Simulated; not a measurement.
# Lattice dynamics of (YN)3(CdO)1 [001] superlattice, started as rocksalt type, part 2 of 3

Task: relax (YN)3(CdO)1 [001] superlattice, started as rocksalt type, then find its harmonic phonons.

DFT LDA, scalar-relativistic, plane waves, PAW.

So far: The structure; Rough relaxation; Bringing the structure to rest. The relaxed cell has a = 3.420, c = 9.311 Å (conventional setting).

The structure was built from a prototype and need not be the compound's stable phase.

## Step 4: Relaxing to small forces for the phonons

Phonons need a cell at rest on their own settings, so the relaxation is repeated with tight tolerances on forces and stress on the k mesh and occupations of the first response run.

input.yaml reads:

```yaml
crystal:
  lattice:
    - [2.4186541867, 2.4186541867, 0.0]
    - [-2.4186541867, 2.4186541867, 0.0]
    - [0.0, 0.0, 9.3109902219]
  atoms:
    - { symbol: Cd, position: [0.5, 0.5, 0.75] }
    - { symbol: "N", position: [0.5, 0.5, -0.0024928658] }
    - { symbol: "N", position: [0.0, 0.0, 0.25] }
    - { symbol: "N", position: [0.5, 0.5, 0.5024928658] }
    - { symbol: O, position: [0.0, 0.0, 0.75] }
    - { symbol: "Y", position: [0.0, 0.0, -0.0096078818] }
    - { symbol: "Y", position: [0.5, 0.5, 0.25] }
    - { symbol: "Y", position: [0.0, 0.0, 0.5096078818] }
kpoints:
  mp_grid: { grid: [12, 12, 4] }
hamiltonian:
  xc: lda
scf:
  occupations: { method: fixed }
output:
  forces: true
  stress: true
  eigenvalues: true
  write_density: true
  write_potential: true
  elf: true
  volumetric_format: npy
relax:
  adjacent_minimum: "off"
  f_tol: 0.001
  max_steps: 60
  cell: { stress_tol: 0.01 }
```

Started as:

```
dft run input.yaml --threads 8 --pin off --max-ram 14336MiB --backend cpu --events-out ev --progress --plain --runs-dir out
```

Numbers of over 12 decimals in the logs are rounded to 6 here.

The log of the run:

```text
[...]
Crystal: 8 atoms, lattice volume = 108.937 Å³
Basis set: ecut = 420 eV, 2147 PW (Γ)
Bands: 45, of which v1, the nominal top of the filled ones, is band 37 counted from 1 (36 counted from 0)
Symmetry: 16 space group operations
[...]
k-points: 84 of 576
[...]
- [2.418684, 2.418684, 0]
    - [-2.418684, 2.418684, 0]
    - [0, 0, 9.310431]
  atoms:
    - { symbol: Cd, position: [0.5, 0.5, 0.75] }
    - { symbol: N, position: [0.5, 0.5, -0.00253178] }
    - { symbol: N, position: [0, 0, 0.25] }
    - { symbol: N, position: [0.5, 0.5, 0.502532] }
    - { symbol: O, position: [0, 0, 0.75] }
    - { symbol: Y, position: [0, 0, -0.00963526] }
    - { symbol: Y, position: [0.5, 0.5, 0.25] }
    - { symbol: Y, position: [0, 0, 0.509635] }
[key lines of the parts left out:]
SCF converged after 5 iterations
Free energy (F): -21042.911514 eV
Fermi energy:    12.702201 eV
P = ⅓ Tr σ = -0.0014 GPa (-0.014 kbar)
```

It took 17 s on 8 threads of AMD EPYC 7R43, shared host; peak memory 0.81 GiB.

Little changed from the start: no atom moved by 0.005 Å and no cell edge by 0.1 %.

This step gave:

| Property | Result |
| --- | --- |
| pressure | -0.001425 GPa |
| gap on the k-mesh | 0.3890 eV |
| direct gap on mesh | 0.3890 eV |

Valence density in the ac plane at fractional y = 0.000, with atoms of N and O and Y within 0.2 Å of it. It is the smooth field of the valence electrons, not physical close to the nuclei.

Ten even steps from '_' (0.1 e/Å³) to '@' (7.1 e/Å³), each cell a mean:
```
==++==..______________::==++
----::________________..::--
..__________________________
..__________________________
==--..__________________::--
@@##--..______________..==%%
##++::________________..--**
::..____________________....
____________________________
::....__________________....
====--..______________..--==
==++==::______________::==++
====--..______________..--==
::....__________________....
____________________________
____________________________
--::..__________________..::
====::..______________..--==
==--::________________..::==
....____________________....
____________________________
..__________________________
----::________________..::--
==++==..______________::==++
```
Columns run along a (3.4 Å), rows up along c (9.3 Å). Atoms in or near the plane, at fractional coordinates: N at (0.00, 0.25), O at (0.00, 0.75), Y at (0.00, 0.99), Y at (0.00, 0.51).

ELF in the ac plane at fractional y = 0.000, with atoms of N and O and Y within 0.2 Å of it. It is the smooth field of the valence electrons, not physical close to the nuclei.

Ten even steps from '0' (0.04) to '9' (0.84), each cell a mean:
```
68994000015997
99961000002799
43200000000123
65431000001345
99974100014899
47985100026986
78984100025898
88752000013678
32110000000122
87630000001367
89983000004899
57994000016997
89983000004899
88630000001468
22110000000122
77664210124677
88997310147998
15897410258984
47997410158996
99986310136899
43332100012334
54210000000134
99961000002799
68994000015997
```
Columns run along a (3.4 Å), rows up along c (9.3 Å). Atoms in or near the plane, at fractional coordinates: N at (0.00, 0.25), O at (0.00, 0.75), Y at (0.00, 0.99), Y at (0.00, 0.51).

Electrostatic potential energy in the ac plane at fractional y = 0.000, with atoms of N and O and Y within 0.2 Å of it. With pseudopotentials it is smooth inside the atoms' cores, unlike the true potential.

Ten even steps from '_' (-46 eV) to '@' (16 eV), each cell a mean:
```
____..==##%%@@@@@@%%**--..__
..::==**%%@@@@@@@@@@%%**--::
**##%%%%@@@@@@@@@@@@@@%%####
%%@@@@@@@@@@@@@@@@@@@@@@@@@@
==++##@@@@@@@@@@@@@@@@@@##++
__::==%%@@@@@@@@@@@@@@%%==..
::--**@@@@@@@@@@@@@@@@%%++--
####@@@@@@@@@@@@@@@@@@@@%%##
%%%%%%@@@@@@@@@@@@@@@@@@%%%%
====**##%%@@@@@@@@@@%%##++==
__..::++##@@@@@@@@%%##==::__
____..--##%%@@@@@@%%**--____
____::++##@@@@@@@@%%##==::__
====**##%%@@@@@@@@@@%%##++==
%%%%@@@@@@@@@@@@@@@@@@@@%%%%
@@@@@@@@@@@@@@@@@@@@@@@@@@@@
--++##@@@@@@@@@@@@@@@@@@##==
____==%%@@@@@@@@@@@@@@%%--__
__::++@@@@@@@@@@@@@@@@%%++..
##%%@@@@@@@@@@@@@@@@@@@@@@##
@@@@@@@@@@@@@@@@@@@@@@@@@@@@
**####%%@@@@@@@@@@@@@@%%####
..::==**%%@@@@@@@@@@%%++--::
____..==##%%@@@@@@%%**--..__
```
Columns run along a (3.4 Å; values clipped at the 3rd and 97th percentile), rows up along c (9.3 Å). Atoms in or near the plane, at fractional coordinates: N at (0.00, 0.25), O at (0.00, 0.75), Y at (0.00, 0.99), Y at (0.00, 0.51).

The largest force component left is 0.17 meV/Å and the pressure is -0.001 GPa, within the tolerances set. The cell now holds 13.62 Å³/atom.

## Step 5: Modes at Γ

The zone centre is the only wavevector solved here; it holds the modes that light can see, as far as symmetry allows. The response to a homogeneous field gives the Born charges and the dielectric tensor.

input.yaml reads:

```yaml
crystal:
  lattice:
    - [2.4186842855, 2.4186842855, 0.0]
    - [-2.4186842855, 2.4186842855, 0.0]
    - [0.0, 0.0, 9.3104306461]
  atoms:
    - { symbol: Cd, position: [0.5, 0.5, 0.75] }
    - { symbol: "N", position: [0.5, 0.5, -0.0025317798] }
    - { symbol: "N", position: [0.0, 0.0, 0.25] }
    - { symbol: "N", position: [0.5, 0.5, 0.5025317798] }
    - { symbol: O, position: [0.0, 0.0, 0.75] }
    - { symbol: "Y", position: [0.0, 0.0, -0.0096352646] }
    - { symbol: "Y", position: [0.5, 0.5, 0.25] }
    - { symbol: "Y", position: [0.0, 0.0, 0.5096352646] }
kpoints:
  mp_grid: { grid: [12, 12, 4] }
hamiltonian:
  xc: lda
scf:
  occupations: { method: fixed }
output:
  eigenvalues: true
phonons:
  method: dfpt
  dielectric: true
  rigid_motions: translations
```

The log of the run:

```text
[...]
Crystal: 8 atoms, lattice volume = 108.933 Å³
Basis set: ecut = 420 eV, 2147 PW (Γ), exchange–correlation on 48×48×128 points (8 copies of the dense FFT grid, shifted against one another)
Bands: 45, of which v1, the nominal top of the filled ones, is band 37 counted from 1 (36 counted from 0)
Symmetry: 16 space group operations
k-points: 164 of 576 (irreducible under 2 space group operations, time reversal used)
[...]
SCF iter   1: F=—  HF=-21042.957857 eV  |F-HF|=—  |Δ(HF+E_count)|=         —  Δρ=1.30e-2  dr2=1.97e-1  ethr=1.77e-3  ⟨swp⟩=4.5  Hψ=23086  notcnv=0  defer=933
[...]
SCF iter  10: F=-21042.911518 eV  HF=-21042.911518 eV  |F-HF|=1.09e-11  |Δ(HF+E_count)|=  9.93e-10  Δρ=3.05e-7  dr2=7.78e-11  ethr=1.00e-12  ⟨swp⟩=12.8  Hψ=44808  notcnv=0
SCF 1 converged in 10 iterations: F = -21042.911518 eV  dr2 = 7.78e-11
[...]
DFPT response loops at Γ: preconditioner auto → Resta (q_TF=auto, 2.558 Å⁻¹)  ε∞=12.4 (no band partly filled); β = 1.00, the filter's whole step (`scf.mixing.beta` (0.50) is not read by the response loops at its default; to damp them type it under 1.00, their step now; it binds the ground state too); Broyden in place of MSR1
── the response to a field inside a basis, on 18×18×8 k-points: an SCF that follows is theirs, and a resumed run solves both again ──
Bands: 38, of which v1, the nominal top of the filled ones, is band 37 counted from 1 (36 counted from 0)
k-points: 180
[...]
Eigensolver: Dense (180 Hₖ)
SCF iter   1: F=—  HF=-21042.823086 eV  |F-HF|=—  |Δ(HF+E_count)|=         —  Δρ=3.61e-4  dr2=4.16e-5  ethr=1.00e-1
[...]
SCF iter   5: F=-21042.823083 eV  HF=-21042.823083 eV  |F-HF|=1.35e-8  |Δ(HF+E_count)|=   5.86e-8  Δρ=6.06e-6  dr2=3.10e-8  ethr=4.58e-10
SCF 1 converged in 5 iterations: F = -21042.823083 eV  dr2 = 3.10e-8
[...]
WARN: field response: inside a basis, on 18×18×8 points, no mesh in reach settles it: take ε∞, Z* and everything formed from them with what they may err, as stated (eps_inf_uncertainty, zstar_uncertainty_e), and compare with field_mesh: kpoints on a denser kpoints.mp_grid
WARN: field response: ε∞ stands inside a basis, on 18×18×8 points; the force constants stand on the 12×12×4 k-mesh, whose period is 10.72 times the interband length at k = (0.0000, 0.0000, -0.5000), direct gap 0.389 eV, under 14: take them and everything formed from them as unconverged, and compare with a denser kpoints.mp_grid
SCF converged after 10 iterations
Free energy (F): -21042.911518 eV
[...]
Internal energy: -21042.911518 eV  (E = F + TS)
E sigma→0 (E₀):  -21042.911518 eV
Fermi energy:    12.702202 eV
[...]
--- Band table (eV; the first three rows and the last of 164) ---
  k-point 0: bands = [... 33 lower, 12.2611, 12.2611, 12.6737, 12.6737, 13.1060, 13.8669, 14.2866, 15.2038, ... 4 higher]
  k-point 1: bands = [... 33 lower, 12.3148, 12.3148, 12.6878, 12.6878, 13.0985, 13.8795, 14.8603, 15.2009, ... 4 higher]
  k-point 2: bands = [... 33 lower, 12.3317, 12.3317, 12.7022, 12.7022, 13.0912, 13.8919, 15.1981, 15.3753, ... 4 higher]
  k-point 163: bands = [... 33 lower, 11.2491, 11.4942, 12.2125, 12.2125, 14.4389, 14.4389, 16.1517, 16.1517, ... 4 higher]
--- Phonons (Γ-DFPT): 12 representative perturbations + reference, on 164 of 576 k-points (Σ response iterations 43) ---
  k mesh reduced under 2 symmetry operations, with k and −k counted as one. Each operation leaves every solved perturbation unchanged. A smaller set is not considered because the run solves the response to a homogeneous field
  ASR residual: 2.357e-4 → 0.000e0 eV/Å²; symmetrization residual: 8.690e-6 eV/Å²
  ASR residual per site (eV/Å²): 4.90e-5 1.14e-4 3.33e-5 1.14e-4 2.36e-4 4.41e-5 7.86e-5 4.41e-5
  Γ frequencies (cm⁻¹): 0.00 0.00 0.00 92.94 92.94 111.13 111.13 151.09 151.09 170.28 185.42 185.42 212.34 222.80 260.46 260.46 280.56 280.56 301.68 301.68 330.83 484.11 556.08 573.92
  ε∞ (high-frequency dielectric tensor):
        9.430027    -0.000000     0.000000
       -0.000000     9.430027     0.000000
        0.000000     0.000000     8.020559
  ε⁰ (static dielectric tensor: ions relaxed, cell fixed):
       62.466949    -0.000000     0.000000
       -0.000000    62.466949     0.000000
        0.000000     0.000000    26.872796
  ε⁰ − ε∞ (ionic part):
       53.036922    -0.000000     0.000000
       -0.000000    53.036922     0.000000
        0.000000     0.000000    18.852237
  softest optical mode at Γ: 92.94 cm⁻¹; the repairs (sum rule, projections) moved no ω² at Γ by more than (2.84 cm⁻¹)²
  Born effective charges Z* (e; rows j = field, columns β = displacement):
    site 0:
         2.23421   -0.00000    0.00000
         0.00000    2.23421   -0.00000
         0.00000    0.00000    2.78117
    site 1:
        -3.96419   -0.00000    0.00000
         0.00000   -3.96419    0.00000
         0.00000    0.00000   -3.42030
    site 2:
        -4.33913    0.00000    0.00000
        -0.00000   -4.33913   -0.00000
         0.00000    0.00000   -3.53110
    site 3:
        -3.96419   -0.00000   -0.00000
        -0.00000   -3.96419   -0.00000
         0.00000    0.00000   -3.42030
    site 4:
        -2.76257    0.00000    0.00000
        -0.00000   -2.76257   -0.00000
         0.00000    0.00000   -4.32893
    site 5:
         4.23261    0.00000    0.00000
         0.00000    4.23261   -0.00000
         0.00000    0.00000    4.15192
    site 6:
         4.33065    0.00000    0.00000
         0.00000    4.33065   -0.00000
         0.00000    0.00000    3.61561
    site 7:
         4.23261    0.00000    0.00000
         0.00000    4.23261   -0.00000
         0.00000    0.00000    4.15192
  Z* charge neutrality: 1.730e-2 e pre-enforcement
  solved inside a basis spanned on kpoints, on 18×18×8 k-points transformed towards the longest dipole, which do not settle them: ε∞ is read to err by 6.7e-2, Z* by 6.2e-2 e (field_mesh: kpoints solves on kpoints); Z* is corrected for what the basis lacks
  optical modes at Γ without the LO–TO term, one row a degenerate level:
      ω (cm⁻¹)  modes    IR ((D/Å)²/amu)
         92.94      2             1.9085
        111.13      2             0.0000
        151.09      2             0.0755
        170.28      1             0.8435
        185.42      2           146.7269
        212.34      1             0.0000
        222.80      1             3.1031
[...]
optical modes at Γ + LO–TO along q̂ = [1.0000, 0.0000, 0.0000]:
      ω (cm⁻¹)  modes    IR ((D/Å)²/amu)
[...]
optical modes at Γ + LO–TO along q̂ = [0.0000, 1.0000, 0.0000]:
      ω (cm⁻¹)  modes    IR ((D/Å)²/amu)
[...]
optical modes at Γ + LO–TO along q̂ = [0.0000, 0.0000, 1.0000]:
      ω (cm⁻¹)  modes    IR ((D/Å)²/amu)
[...]
151.09      2             0.0755
        171.69      1             0.0457
        185.42      2           146.7269
        212.34      1             0.0000
        226.25      1             0.1266
        260.46      2            43.8753
        280.56      2             0.0000
        301.68      2            25.3599
        482.23      1             0.7823
        556.08      1             0.0000
        566.33      1            17.8918
        601.72      1            81.1765
```

Run time: 3.7 min. Hardware: 8 threads; peak memory 3.4 GiB.

In the SCF lines HF is the Harris–Foulkes energy and dr2 the Hartree energy of the density residual, in eV; the loop may stop once dr2 is under the threshold and the program's other checks hold. Hψ counts applications of the Hamiltonian.

Numbers from this step:

| Property | Result |
| --- | --- |
| sum-rule residual before enforcement | 2.36e-4 eV/Å² |
| miss of the charge sum rule | 0.01730 e |
| estimated error of the dielectric tensor | 0.06650 |
| estimated error of the Born charges | 0.06171 e |
| point group | 4/mmm |
| highest optical mode at the zone centre (no LO-TO term) | 573.9 cm⁻¹ |
| lowest optical zone-centre mode | 92.94 cm⁻¹ |
| mean high-frequency dielectric constant | 8.960 |
| largest Born charge (third of the trace) | 4.206 e |
| mean static dielectric constant | 50.60 |
| top of the zone-centre spectrum with the field | 601.7 cm⁻¹ |

Without the LO-TO term. Patterns of degenerate modes are one choice out of their space. The modes at Γ (shares of kinetic energy by element, %):

```csv
mode,frequency (cm⁻¹),symmetry,Cd %,N %,O %,Y %
1,0.0,acoustic,26,10,4,61
2,0.0,acoustic,26,10,4,61
3,0.0,acoustic,26,10,4,61
4,92.9,Eu,67,1,2,31
5,92.9,Eu,67,1,2,31
6,111.1,Eg,0,2,0,98
7,111.1,Eg,0,2,0,98
8,151.1,Eu,2,1,0,98
9,151.1,Eu,2,1,0,98
10,170.3,A2u,72,4,0,24
11,185.4,Eu,6,31,57,6
12,185.4,Eu,6,31,57,6
13,212.3,A1g,0,6,0,94
14,222.8,A2u,1,6,0,92
15,260.5,Eu,0,88,9,3
16,260.5,Eu,0,88,9,3
17,280.6,Eg,0,98,0,2
18,280.6,Eg,0,98,0,2
19,301.7,Eu,0,70,29,1
20,301.7,Eu,0,70,29,1
21,330.8,A2u,0,57,25,18
22,484.1,A2u,1,92,7,1
23,556.1,A1g,0,94,0,6
24,573.9,A2u,0,32,64,4
```

Displacements in mode 5 (92.9 cm⁻¹), the largest set to 1:
```
Cd1  1.00 -0.06  0.00
N2  -0.09  0.01  0.00
N3  -0.23  0.01  0.00
N4  -0.09  0.01  0.00
O5   0.40 -0.03  0.00
Y6  -0.34  0.02  0.00
Y7  -0.59  0.04  0.00
Y8  -0.34  0.02  0.00
```

Displacements in mode 8 (151.1 cm⁻¹), the largest set to 1:
```
Cd1  0.15  0.00  0.00
N2   0.05  0.00  0.00
N3  -0.30  0.00  0.00
N4   0.05  0.00  0.00
O5   0.04  0.00  0.00
Y6  -0.58  0.00  0.00
Y7   1.00  0.01  0.00
Y8  -0.58  0.00  0.00
```

High-frequency dielectric tensor, which the program warns is not settled by the k meshes in reach. Tensor:

```csv
,x,y,z
x,9.43,0,0
y,0,9.43,0
z,0,0,8.021
```

Static dielectric tensor, which the program warns is not settled by the k meshes in reach. Tensor:

```
       x      y      z
x  62.47      0      0
y      0  62.47      0
z      0      0  26.87
```

(Part 2 of 3 ends here.)

[Logs are printed without paths, hosts, clocks, repeated set-up lines and the standing remarks that a program may print on its own settings, such as how far it seeks lower states.]

[Hosts, paths, dates, database ids (printed as entryN), source tags and the programs' standing remarks are cut or masked in the printed files.]
